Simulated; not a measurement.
# A thicker film of Na2S (111) from two thinner ones

In a field along its normal an insulating film takes a dipole p. Written as a length, p/(ε₀AE), it should grow by 1 − 1/ε for each ångström added.

Set-up. Plane waves with PAW datasets (the program's set soft_2), PBE; antifluorite films relaxed at a bulk in-plane lattice constant near the measured one, then held in weak fields of both signs with a dipole correction (A is the cell's area, E the outer field).

| run | distance between the outer atoms (Å) | p/(ε₀AE) (Å) |
| --- | --- | --- |
| 2 units | 5.524 | 6.188 |
| 3 units | 9.329 | 8.907 |
| 5 units | 16.935 | ? |

**Question.** What value belongs in the row marked “?”, and how far can the other rows tell?

Two rows fix a line: slope = (8.907 − 6.188) / (9.329 − 5.524) = 0.7146, intercept 2.2405. That slope means ε = 1/(1 − 0.7146) = 3.50. At 16.935 it gives 0.7146 × 16.935 + 2.2405 = 14.342 Å, beyond the rows fitted. Rounding of the rows alone allows about ±0.004 Å there; two rows can't show whether the line holds.

The run itself gives 14.335 Å: a miss of −0.007 Å, or 0.0 % of the value. The length is met to within 1 %, though ε is more sensitive than the length: the two thickest films give ε = 3.49.

**Limits.** This is the electronic response alone. A unit is one step of the cut along the normal (a plane, a pair of planes or a cell), and the layers relax along it, away from their bulk spacing where the functional's lattice constant differs from the one held.

Wall times in the study that this comes from, which may hold more runs than are used here (Na2S), all on 8 threads of Arm Neoverse N1, shared host:

| run | level | atoms | k-mesh | cutoff | runs | wall time |
| --- | --- | --- | --- | --- | --- | --- |
| relaxation of atoms | PBE | 6 | 6×6×1 | 420 eV | 3 | 5.2 to 10 s each |
| SCF | PBE | 6 | 6×6×1 | 420 eV | 2 | 2.7 s each |
| relaxation of atoms | PBE | 9 | 6×6×1 | 420 eV | 3 | 9 to 18 s each |
| SCF | PBE | 9 | 6×6×1 | 420 eV | 2 | 4.8 s each |
| relaxation of atoms and DOS | PBE | 15 | 6×6×1 | 420 eV | 1 | 45 s |
| SCF | PBE | 15 | 6×6×1 | 420 eV | 2 | 12 s each |
| relaxation of atoms | PBE | 15 | 6×6×1 | 420 eV | 2 | 21 s each |
| SCF and bands | PBE | 3 | 8×8×8 | 420 eV | 1 | 1.3 s |
| align-bands (post-processing) | PBE | 15 | – | – | 2 | 0.09 to 0.11 s each |
| SCF | HSE06 | 3 | 6×6×6 | 420 eV | 1 | 6 s |
